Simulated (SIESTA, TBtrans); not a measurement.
# Transport through 17 atomic layers of GaAs(001), As-terminated, between Ag(100) leads (relaxed at zero bias, lead layers held), part 3 of 3

Aim: how much does the transmission of 17 atomic layers of GaAs(001), As-terminated, between Ag(100) leads (relaxed at zero bias, lead layers held) hang on the level of theory, and what does each level cost? The current runs along the third cell vector; the first and last atoms are layers of the leads.

SIESTA 5.4.2 and TBtrans 5.4.2; PBE, numerical atomic orbitals (DZP), PseudoDojo norm-conserving files converted to PSML; other levels are named step by step (the session's first sound run).

So far, conductance (G₀): step 5 (T(E) at 0 V, case PBE, DZP, periodic) 0.0103. Also open channels of the lead: step 5 1.84.

## Step 6: Self-consistent junction, 0 V, case basis SZP

This step: PBE, numerical atomic orbitals (SZP), PseudoDojo norm-conserving files converted to PSML; periodic run of the junction (SIESTA 5.4.2).

Changed here: basis SZP. A smaller basis is cheaper as a rule and a larger one more complete; the conductance shows what that is worth. The electrode was run again at this level first.

File DEV.fdf:

```
SystemLabel DEV
NumberOfAtoms 43
NumberOfSpecies 3
%block ChemicalSpeciesLabel
  1 47 Ag
  2 33 As
  3 31 Ga
%endblock ChemicalSpeciesLabel
LatticeConstant 1.0 Ang
%block LatticeVectors
  4.150000 0.000000 0.000000
  0.000000 4.150000 0.000000
  0.000000 0.000000 50.988907
%endblock LatticeVectors
AtomicCoordinatesFormat Ang
%block AtomicCoordinatesAndAtomicSpecies
  0.000000 0.000000 1.037500 1
  2.075000 2.075000 1.037500 1
  2.075000 0.000000 3.112500 1
  0.000000 2.075000 3.112500 1
  0.000000 0.000000 5.187500 1
  2.075000 2.075000 5.187500 1
  2.075000 0.000000 7.262500 1
  0.000000 2.075000 7.262500 1
  0.000000 0.000000 9.317613 1
  2.075000 2.075000 9.309308 1
  2.075000 0.000000 11.263455 1
  -0.000000 2.075000 11.504095 1
  -0.000000 -0.000000 13.203689 2
  2.075000 0.000000 14.637093 3
  2.075000 2.075000 16.026026 2
  0.000000 2.075000 17.419747 3
  -0.000000 0.000000 18.819820 2
  2.075000 0.000000 20.228348 3
  2.075000 2.075000 21.635569 2
  -0.000000 2.075000 23.045655 3
  -0.000000 -0.000000 24.454723 2
  2.075000 0.000000 25.864621 3
  2.075000 2.075000 27.275155 2
  -0.000000 2.075000 28.683565 3
  0.000000 0.000000 30.093358 2
  2.075000 0.000000 31.494480 3
  2.075000 2.075000 32.890342 2
  -0.000000 2.075000 34.279288 3
  0.000000 0.000000 35.716564 2
  2.075000 0.000000 37.412651 1
  0.000000 2.075000 37.652927 1
  -0.000000 0.000000 39.600203 1
  2.075000 2.075000 39.609153 1
  2.075000 -0.000000 41.660899 1
  0.000000 2.075000 41.665986 1
  0.000000 0.000000 43.726407 1
  2.075000 2.075000 43.726407 1
  2.075000 0.000000 45.801407 1
  0.000000 2.075000 45.801407 1
  0.000000 0.000000 47.876407 1
  2.075000 2.075000 47.876407 1
  2.075000 0.000000 49.951407 1
  0.000000 2.075000 49.951407 1
%endblock AtomicCoordinatesAndAtomicSpecies
XC.Functional GGA
XC.Authors PBE
PAO.BasisSize SZP
PAO.EnergyShift 0.01 Ry
PAO.SplitNorm 0.15
Mesh.Cutoff 300 Ry
ElectronicTemperature 300 K
Spin non-polarized
MaxSCFIterations 200
SCF.MustConverge true
SCF.DM.Tolerance 0.0001
SCF.H.Tolerance 0.001 eV
SCF.Mixer.Method Pulay
SCF.Mixer.Weight 0.05
SCF.Mixer.History 10
WriteMullikenPop 1
%block kgrid.MonkhorstPack
  6 0 0 0.0
  0 6 0 0.0
  0 0 2 0.0
%endblock kgrid.MonkhorstPack
%block TS.Elecs
  Left
  Right
%endblock TS.Elecs
%block TS.Elec.Left
  HS ELEC.TSHS
  DM-init bulk
  chemical-potential Left
  semi-inf-direction -A3
  electrode-position 1
  bulk true
  Eta 0.0001 eV
  Out-of-core true
  tbt.Out-of-core false
%endblock TS.Elec.Left
%block TS.Elec.Right
  HS ELEC.TSHS
  DM-init bulk
  chemical-potential Right
  semi-inf-direction +A3
  electrode-position end -1
  bulk true
  Eta 0.0001 eV
  Out-of-core true
  tbt.Out-of-core false
%endblock TS.Elec.Right
%block TS.ChemPots
  Left
  Right
%endblock TS.ChemPots
%block TS.ChemPot.Left
  mu V/2
  contour.eq
    begin
      C-Left
      T-Left
    end
%endblock TS.ChemPot.Left
%block TS.Contour.C-Left
  part circle
  from -110.0 eV + V/2 to -10 kT + V/2
  points 40
  method g-legendre
%endblock TS.Contour.C-Left
%block TS.Contour.T-Left
  part tail
  from prev to inf
  points 10
  method g-fermi
%endblock TS.Contour.T-Left
%block TS.ChemPot.Right
  mu -V/2
  contour.eq
    begin
      C-Right
      T-Right
    end
%endblock TS.ChemPot.Right
%block TS.Contour.C-Right
  part circle
  from -110.0 eV - V/2 to -10 kT - V/2
  points 40
  method g-legendre
%endblock TS.Contour.C-Right
%block TS.Contour.T-Right
  part tail
  from prev to inf
  points 10
  method g-fermi
%endblock TS.Contour.T-Right
TS.Elecs.Neglect.Principal true
TS.Contours.Eq.Pole 2.5 eV
%block TS.Contours.nEq
  neq
%endblock TS.Contours.nEq
%block TS.Contour.nEq.neq
  part line
  from -|V|/2 - 5 kT to |V|/2 + 5 kT
  delta 0.02 eV
  method mid-rule
%endblock TS.Contour.nEq.neq
Diag.ParallelOverK true
SaveElectrostaticPotential true
DM.UseSaveDM true
SolutionMethod diagon
TS.HS.Save true
```

Launch:

```console
$ OMP_NUM_THREADS=1 mpirun -n 4 siesta DEV.fdf > szp.scf0.out
```

What it wrote:

```text
[...]
initatomlists: Number of atoms, orbitals, and projectors:     43   576   774
siesta: k-grid: Number of k-points = 46
Attempting to read DM from file... Failed...
InitMesh: MESH = 48 x 48 x 540 = 1244160
[...]
iscf     Eharris(eV)        E_KS(eV)     FreeEng(eV)     dDmax    Ef(eV) dHmax(eV)
[...]
scf:   27  -152243.935262  -152243.935262  -152243.950245  0.000051 -2.963397  0.001869
   scf:   28  -152243.935263  -152243.935262  -152243.950245  0.000034 -2.963404  0.001499
   scf:   29  -152243.935262  -152243.935262  -152243.950245  0.000013 -2.963427  0.001234
   scf:   30  -152243.935262  -152243.935262  -152243.950245  0.000033 -2.963426  0.000846
[...]
SCF Convergence by DM+H criterion
max |DM_out - DM_in|         :     0.0000330936
max |H_out - H_in|      (eV) :     0.0008455598
SCF cycle converged after 30 iterations
siesta:         Total = -152243.935262
siesta:         Fermi =      -2.963426
Job completed
```

Run time: 6.7 min. Hardware: 4 MPI ranks of Intel Xeon Platinum 8375C at 2.90GHz (Ice Lake), shared host; peak memory 1.6 GiB.

Numbers from this step:

| Quantity | Value |
| --- | --- |
| free energy | -152243.9502 eV |
| Fermi energy | -2.963 eV |
| orbitals | 576 |
| lead step | -0.009202 eV |

Counted from each run's Fermi level, the end layer's on-site energies lie 0.0092 eV from those of the bulk electrode, a small step on average. The largest force on an atom between the electrode layers is 0.54 eV/Å.

## Step 7: T(E) at 0 V, case basis SZP

This step: PBE, numerical atomic orbitals (SZP), PseudoDojo norm-conserving files converted to PSML; Hamiltonian of the periodic cell between leads' self-energies (TBtrans 5.4.2).

File TBT.fdf:

```
TS.Voltage 0 eV
TBT.HS DEV.TSHS
%block TBT.k
  12 0 0 0.0
  0 12 0 0.0
  0 0 1 0.0
%endblock TBT.k
%block TBT.Contour.line
  from -1.02 eV to 1.02 eV
  delta 0.04 eV
  method mid-rule
%endblock TBT.Contour.line
TBT.T.Bulk true
TBT.DOS.Gf true
TBT.T.Eig 0
TBT.Elecs.Eta 0.0001 eV
%include DEV.fdf
```

Launch:

```console
$ OMP_NUM_THREADS=1 mpirun -n 4 tbtrans TBT.fdf > szp.tbt0.out
```

What it wrote:

```text
[set-up: chosen lines alone; mixer, timer, moment and ruler lines and repeats of a warning are left out throughout]
                           *  WELCOME TO TBtrans  *
reinit: Reading from file TBT.fdf
reinit: System Label: DEV
tbt: Number of transport k-points = 74
tbt: Electronic temperature (reference)             =  300.0000 K
tbt: No applied bias
tbt:           >> Electrodes <<
tbt: >> Left
tbt:   Chemical shift                               =    0.000000 eV
tbt:   Electronic temperature                       =  300.000000 K
[...]
tbt:   Electronic temperature                       =  300.000000 K
tbt:   Electrode self-energy imaginary Eta          =  0.1000E-03 eV
ts:              >> TBtrans contour <<
 Left principal cell is perfect!
 Right principal cell is perfect!
Region (27): [A]-device
  [ 9 -- 35 ]
  [ 1 -- 8 ]
  [ 9 -- 14 ]
  [ 36 -- 43 ]
  [ 29 -- 35 ]
Region (5): [TRI] device region
tbt: [memory] sum of electrode and sparse: 10.976 MB
tbt: Estimated file size of DEV.TBT.nc: 8.345 MB
[...]
Currents (ensure entire Fermi function window):
Left -> Right, V [V] / I [A]:  0.00000     V /  0.00000     A
Left -> Right, V [V] / P [W]:  0.00000     V /  0.00000     W
```

It took 96 s on 4 MPI ranks; peak memory 0.23 GiB.

Numbers from this step:

```
transmission at the Fermi level : 0.008669
conductance                     : 0.009841 G₀
conductance per area            : 4.43e12 S/m²
```

One spin. The transmission by energy, zero at the Fermi level:

energy (eV), transmission and a bar:
```
   -1.000      0.150 ##############################
   -0.920      0.104 ####################
   -0.800      0.068 #############
   -0.760      0.087 #################
   -0.720      0.052 #########
   -0.600      0.028 ####
   -0.520      0.023 ###
   -0.480      0.028 ####
   -0.440      0.021 ###
   -0.320      0.010 
   -0.240      0.009 
   -0.160      0.009 
   -0.080      0.024 ###
   -0.040      0.009 
    0.000      0.009 
    0.040      0.008 
    0.160      0.009 
    0.240      0.009 
    0.320      0.010 
    0.440      0.014 #
    0.520      0.018 ##
    0.600      0.024 ###
    0.720      0.040 #######
    0.800      0.060 ###########
    0.920      0.117 #######################
    1.000      0.132 ##########################
```

The conductance is 0.00984 G0, 4.4 % under that of the case PBE, DZP, periodic. That is a thermal mean; T at the Fermi level itself gives 0.00867 G0. A single transverse k-point gives 76 % of T at the Fermi level, so the value hangs on the mesh. Per area that is a resistance of 0.226 Ω µm².

## Step 8: The ladder of levels

This step: transmission of one junction over levels of basis, functional and code, with cost (SIESTA post-processed).

The levels are set side by side. They share one geometry, unless a row names other leads, so they differ by the settings that each row names.

Times from shared hosts. Ladder, by row:

| level | program | T at E_F, sum over listed spins | conductance (G0) | r.m.s. of T(E) from the first row | core-minutes, all zero-bias steps |
| --- | --- | --- | --- | --- | --- |
| PBE, DZP, periodic | TBtrans | 0.009697 | 0.01029 | 0 | 84.65 |
| basis SZP | TBtrans | 0.008669 | 0.009841 | 0.009912 | 34.96 |

1e-10 stands for smaller values and for energies where a level's lead has no channel. Transmission against energy, zero at the Fermi level:

| energy (eV) | PBE, DZP, periodic | basis SZP |
| --- | --- | --- |
| -1.000 | 0.149 | 0.150 |
| -0.960 | 0.158 | 0.117 |
| -0.920 | 0.0955 | 0.104 |
| -0.880 | 0.113 | 0.112 |
| -0.800 | 0.0868 | 0.0680 |
| -0.720 | 0.0685 | 0.0525 |
| -0.640 | 0.0336 | 0.0289 |
| -0.600 | 0.0294 | 0.0276 |
| -0.520 | 0.0240 | 0.0228 |
| -0.440 | 0.0236 | 0.0207 |
| -0.360 | 0.0136 | 0.0113 |
| -0.320 | 0.0104 | 0.00952 |
| -0.240 | 0.00925 | 0.00884 |
| -0.160 | 0.00969 | 0.00892 |
| -0.120 | 0.0177 | 0.0168 |
| -0.040 | 0.00989 | 0.00913 |
| 0.000 | 0.00970 | 0.00867 |
| 0.040 | 0.00950 | 0.00849 |
| 0.120 | 0.00962 | 0.00848 |
| 0.160 | 0.01000 | 0.00864 |
| 0.240 | 0.0108 | 0.00921 |
| 0.320 | 0.0124 | 0.0103 |
| 0.360 | 0.0138 | 0.0142 |
| 0.440 | 0.0174 | 0.0138 |
| 0.520 | 0.0232 | 0.0179 |
| 0.600 | 0.0317 | 0.0244 |
| 0.640 | 0.0372 | 0.0286 |
| 0.720 | 0.0523 | 0.0402 |
| 0.800 | 0.0790 | 0.0605 |
| 0.880 | 0.116 | 0.0980 |
| 0.920 | 0.126 | 0.117 |
| 1.000 | 0.138 | 0.132 |

## Step 9: Summary of results

```yaml
conductance_pbe_dzp_periodic: 0.0103 G₀
conductance_basis_szp: 0.00984 G₀
largest_force_component_left_on_a_free_atom_in_the_relaxation_shown_at_its_settings: 0.0869 eV/Å
```

In words: The conductance is 0.0103 G0 by PBE, DZP, periodic and spans 0.00984 (basis SZP) to 0.0103 G0 (PBE, DZP, periodic) over the 2 levels of the ladder counted here; side tests aren't counted. So the choice hardly matters here. In the case PBE, DZP, periodic the junction passes 0.56 % of what the lead's channels allow. Among rungs that give a conductance the cost spans 35 to 85 core-minutes on shared hosts, where costs within about 30 % count as alike and the number of cycles enters too; among the ladder's rungs the cheapest within 10 % of the conductance by PBE, DZP, periodic is basis SZP, a match at the Fermi level that need not hold over the whole curve. The transverse mesh and the energy step were not refined, so the conductance is not shown to be converged. The barrier is strained to the lead's lattice, with one termination and registry; semilocal functionals give it too small a gap. Of the session's 8 records, 1 is not shown: repeated electrode runs and relaxations, cycles of the same form as earlier ones, some side tests of settings, or summaries that rest on unsound runs.

[Logs are printed without paths, hosts, clocks, repeated set-up lines and the standing remarks that a program may print on its own settings, such as how far it seeks lower states.]

[Hosts, paths, dates, database ids (printed as entryN), source tags and the programs' standing remarks are cut or masked in the printed files.]

[The hand estimate by Mott's formula is printed only where it lies within 25 % of the full integral.]
